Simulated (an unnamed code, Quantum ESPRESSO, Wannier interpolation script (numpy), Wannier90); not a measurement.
# 2H PtSe2 monolayer: Hall conductivities by two programs, part 3 of 3

The same cell of 2H PtSe2 monolayer goes through two programs. Which numbers are robust?

unnamed code, and Quantum ESPRESSO with Wannier90; PBE, plane waves, spinors with spin–orbit coupling; Wannier interpolation.

So far. Step 7 (Berry-phase sums): On the meshes from coarse to fine the spin Hall component z:xy at 100 K reads 0.337, 0.264 and 0.267 (hbar/e) e²/h. The last step changes it by about 1 %. Step 8 (The state with spin–orbit coupling, Quantum ESPRESSO): The run, held to time reversal, converged; its Fermi energy lies at 1.22 eV on this program's zero.

## Step 12: Sums over the zone

Level of this step: Wannier interpolation of PBE plane-wave DFT on spinors with spin-orbit coupling, PseudoDojo norm-conserving fully relativistic potentials; rigid bands, intrinsic parts (Wannier interpolation script (numpy)).

The same sums are made on Wannier90's model.

A script takes Wannier90's subspace and gauge as they are, with no iterations of its own, and reads the exact spin matrices. Pairs of states closer than 0.02 eV are damped in the spin and orbital sums (the key broadening serves the optics alone). Meshes are rounded to multiples of the Wannier mesh, and the results are averaged over the point group, which imposes its zeros and equalities. The cell holds 16.3 Å along the normal, vacuum included. Logs give S/cm of that cell; tables and results give the sheet's conductance, and components with a current or field along the normal have no meaning.

File berry.in:

```
seed = w
model = wannier90
reduce_mesh = true
fermi_energy = 1.22424
temperature = 100
threads = 4
electrons = 22
meshes = 52 52 1  112 112 1  164 164 1
outer_window = -14.04 20.22
frozen_window = -14.04 3.64
broadening = 0.2
plane = -0.5 -0.5 -0.0  1 0 0  0 1 0
plane_points = 61
node_window = 0.2
node_mesh = 14
```

Started as:

```console
> python berry.py berry.in
```

What it wrote:

```text
Wannier interpolation of Berry-phase quantities

 bands 94, functions 28, k-points 16 (4 4 1), neighbours 8
 states in the outer window: 84 to 92; frozen: 26 to 26
 subspace: Omega_I = 30.4857 A^2 [...]; least singular value of the projections 3.95e-01; [...]; share on the trial orbitals 0.9674
 total spread 40.5886 A^2
   n      centre (A)                     spread (A^2)
   1    0.0000    0.0000    8.1600     1.8654
   2    0.0000    0.0000    8.1600     1.8654
   3    0.0000    0.0000    8.1600     1.0129
   4    0.0000    0.0000    8.1600     1.0129
   5    0.0000   -0.0014    8.1600     0.9889
   6    0.0000   -0.0014    8.1600     0.9889
[...]
sums are averaged over 24 operations of the point group (12 with time reversal)
 Fermi level of the model for 22 electrons at 100 K: 1.2657 eV (+42 meV from the typed one)
 model ready after 1 s

 anomalous Hall conductivity at the Fermi level (S/cm)
   mesh            T = 0: yz          zx          xy    |  T: yz          zx          xy       seconds   points summed
   52   52    1          0.0         0.0         0.0  |         0.0         0.0         0.0       1.0      2704
  112  112    1          0.0         0.0         0.0  |         0.0         0.0         0.0       0.5      1280
  164  164    1          0.0         0.0         0.0  |         0.0         0.0         0.0       0.9      2576
 mesh 52 52 1: spin Hall z:xy x:yz y:zx      74.3     -14.5      42.3; orbital     794.4    -252.0     135.5; Nernst   0.000   0.000   0.000
 mesh 112 112 1: spin Hall z:xy x:yz y:zx      73.1     -12.9      42.0; orbital     792.4    -249.6     132.9; Nernst   0.000   0.000   0.000
 mesh 164 164 1: spin Hall z:xy x:yz y:zx      73.8     -12.7      41.8; orbital     793.3    -249.9     132.7; Nernst   0.000   0.000   0.000
 largest part removed by the averaging on the shifted mesh 52 52 1 (noise of model and mesh): ahc 3, shc 3, ohc 4

 at the Fermi level, T = 100 K: states below 21.999, density of states 2.909 /eV a cell
[...]
plasma energies xx yy zz (eV):    2.496    2.496    0.000
[...]
spin Hall conductivity ((hbar/e) S/cm); rows current, columns field
   x         0.0        0.0        0.0
             0.0        0.0      -12.7
             0.0      -41.8        0.0
   y         0.0        0.0       12.7
             0.0        0.0        0.0
            41.8        0.0        0.0
   z         0.0       73.8        0.0
           -73.8        0.0        0.0
             0.0        0.0        0.0
 orbital (atom-centred) Hall conductivity ((hbar/e) S/cm); rows current, columns field
   x         0.0        0.0        0.0
             0.0        0.0     -249.9
             0.0     -132.7        0.0
   y         0.0        0.0      249.9
             0.0        0.0        0.0
           132.7        0.0        0.0
   z         0.0      793.3        0.0
          -793.3        0.0        0.0
             0.0        0.0        0.0
[...]
curvature map on 61 x 61 points: largest |Omega| x y z (A^2)        0.0        0.0       32.7

 touching points of neighbouring bands within 0.2 eV: 7 found (0 s; the search isn't exhaustive)
    k (fractional)              lower band  E-EF (eV)  Chern number
  -0.1030   0.2244   0.0000       22      -0.152 line or unresolved
   0.2244  -0.1030   0.0000       22      -0.152 line or unresolved
   0.1892  -0.1892   0.0000       21      -0.140 line or unresolved
  -0.1882   0.1882   0.0000       21      -0.138 line or unresolved
   0.2456  -0.2456   0.0000       23      -0.001 line or unresolved
  -0.2239   0.1095   0.0000       22      -0.150 line or unresolved
   0.1095  -0.2239   0.0000       22      -0.150 line or unresolved

 done after 5 s
```

It took 5 s on 4 threads of Intel Xeon Platinum 8488C (Sapphire Rapids), shared host; peak memory 0.14 GiB.

Counting electrons on the dense mesh moves the Fermi energy by +42 meV from the typed one; the mesh and smearing of the self-consistent run and the miss of the model all enter. All sums of the script use the moved value.

The model follows the run's bands within 1.5 eV of the Fermi energy to 20 meV r.m.s. and 81 meV at worst, inside the 50 and 400 meV that were set as limits.

On the meshes from coarse to fine the spin Hall component z:xy at 100 K reads 0.313, 0.308 and 0.311 (hbar/e) e²/h. The last step changes it by under 1 %, so at the Fermi energy the sum has settled for this model.

## Step 13: Side by side

Potentials: PAW in the unnamed code, norm-conserving in Quantum ESPRESSO. Cutoffs 420 and 993.2 eV, self-consistent meshes 7×7×1 and 5×5×1, smearing 0.05 and 0.136 eV.

```
                                              quantity  unnamed  Quantum ESPRESSO
                spin Hall conductivity ((hbar/e) e²/h)    0.267             0.311
miss along the path near the Fermi energy, r.m.s. (eV)  0.03038              0.02
```

The runs together. Spin Hall conductivity against shift of the Fermi energy, zero at the neutral filling; values in (hbar/e) e²/h:

```
shift of the Fermi energy (eV)  unnamed  Quantum ESPRESSO
                         -1.50   0.616             0.693
                         -1.40   0.479             0.568
                         -1.35   0.401             0.504
                         -1.25   0.343             0.416
                         -1.20   0.315             0.386
                         -1.10   0.278             0.343
                         -1.00   0.257             0.322
                         -0.95   0.253             0.321
                         -0.85   0.256             0.336
                         -0.75   0.268             0.369
                         -0.70    0.28             0.381
                         -0.60   0.342             0.386
                         -0.55   0.352             0.355
                         -0.45   0.231             0.276
                         -0.35   0.265             0.501
                         -0.30   0.591             0.935
                         -0.20   0.637             0.648
                         -0.10   0.142              0.22
                         -0.05   0.113             0.195
                          0.00   0.267             0.311
                          0.05   0.407             0.431
                          0.10    0.49             0.522
                          0.20   0.678             0.753
                          0.30   0.856                 1
                          0.35   0.877              1.02
                          0.45   0.935             0.904
                          0.55   0.952             0.858
                          0.60    1.10             0.998
                          0.70    1.48              1.36
                          0.75    1.42              1.28
                          0.85    1.39              1.14
                          0.95    1.56              1.03
                          1.00    1.68             0.753
                          1.10       1            -0.012
                          1.20   0.423             0.547
                          1.25   0.161             0.286
                          1.35  -0.037            -0.035
                          1.40  -0.037            -0.036
                          1.50  -0.037            -0.036
```

## Step 14: A check by hand

The log gives 73.8 (ħ/e) × S/cm for a cell 16.32 Å high. A sheet's conductance is that value times the height: 73.8 S/cm × 16.32×10⁻⁸ cm = 1.204×10⁻⁵ S. One quantum is e²/h = 3.874×10⁻⁵ S, so the sheet carries 0.311 (ħ/e) × e²/h, whatever the vacuum.

## Step 15: Results

| Property | Result |
| --- | --- |
| spin Hall conductivity, the unnamed code | 0.267 (hbar/e) e²/h |
| spin Hall conductivity, Quantum ESPRESSO | 0.311 (hbar/e) e²/h |

**Reading.** The spin Hall conductivities, 0.267 and 0.311, differ by 14 % of the larger. In doubt for the unnamed code: the spin Hall value (on the coarsest mesh the averaging over the point group removed a part that isn't small against it). Over the scan the two curves (z:xy) lie furthest apart at a shift of 1.05 eV (2.02 against -0.099), which is 105 % of the larger curve's peak. Both models are summed by one script on like meshes, so this tests the states and the Wannier functions, not the sum. The spin operators differ too: projected for the unnamed code, exact for Quantum ESPRESSO. The orbital Hall values in the logs, 3.47 and 3.34, use the same shells but different trial orbitals. Only the intrinsic part is computed; wherever there are carriers, scattering adds side-jump and skew parts of either sign.

[Logs and program files are shortened in this print: banners, set-up blocks, solver, clock and traceback lines can be left out without a mark of their own.]

[Logs are printed without paths, hosts, clocks, repeated set-up lines and the standing remarks that a program may print on its own settings, such as how far it seeks lower states.]

[Hosts, paths, dates, database ids (printed as entryN), source tags and the programs' standing remarks are cut or masked in the printed files.]

[Where a cell is said to come from a database of computed structures, the database is the Materials Project.]

[Lattice constants of own cells that a recipe calls measured were typed without a cited source.]

[This study's Quantum ESPRESSO runs used version 7.5.]
